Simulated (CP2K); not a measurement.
The C K edge of aniline was computed by TDDFT (CP2K XAS_TDP, aug-cc-pVDZ, TDA) at these levels: PBEh(45%), PBEh(45%) + GW2X and PBEh(60%). The first three lines of C2 (bonded to 2 C and N) with a strength over 0.0015, energy in eV and strength:

```
run           first          second           third
  1  282.69 (0.062)  286.18 (0.003)  286.83 (0.004)
  2  286.59 (0.071)  290.64 (0.004)  291.34 (0.010)
  3  288.37 (0.060)  291.86 (0.003)  292.51 (0.004)
```

Question: Which run is which?

Run 1: PBEh(45%) (45 % exact exchange). Run 2: PBEh(60%) (60 % exact exchange). Run 3: PBEh(45%) + GW2X (45 % exact exchange). Self-interaction lifts the core level, so the uncorrected lines rise with the share of exact exchange. The GW2X run keeps the spacings of its parent: 3.49 eV between the first two lines in run 3, 3.49 eV in run 1. Its shift is +5.68 eV, since the Kohn–Sham level at this share of exchange lies that far above the quasiparticle level.

Measured cost of the runs behind these results (CP2K, core-level spectrum, C6H7N, 14 atoms, basis aug-cc-pVDZ), all on 4 threads of Arm Neoverse V1, shared host:

| level | runs | wall time |
| --- | --- | --- |
| PBEh(45%), all-electron | 2 | 35 to 85 s each |
| PBEh(60%), all-electron | 1 | 90 s |

[Banner, clock and machine lines of the logs are left out without a mark of their own.]

[Logs are printed without paths, hosts, clocks, repeated set-up lines and the standing remarks that a program may print on its own settings, such as how far it seeks lower states.]

[Hosts, paths, dates, database ids (printed as entryN), source tags and the programs' standing remarks are cut or masked in the printed files.]
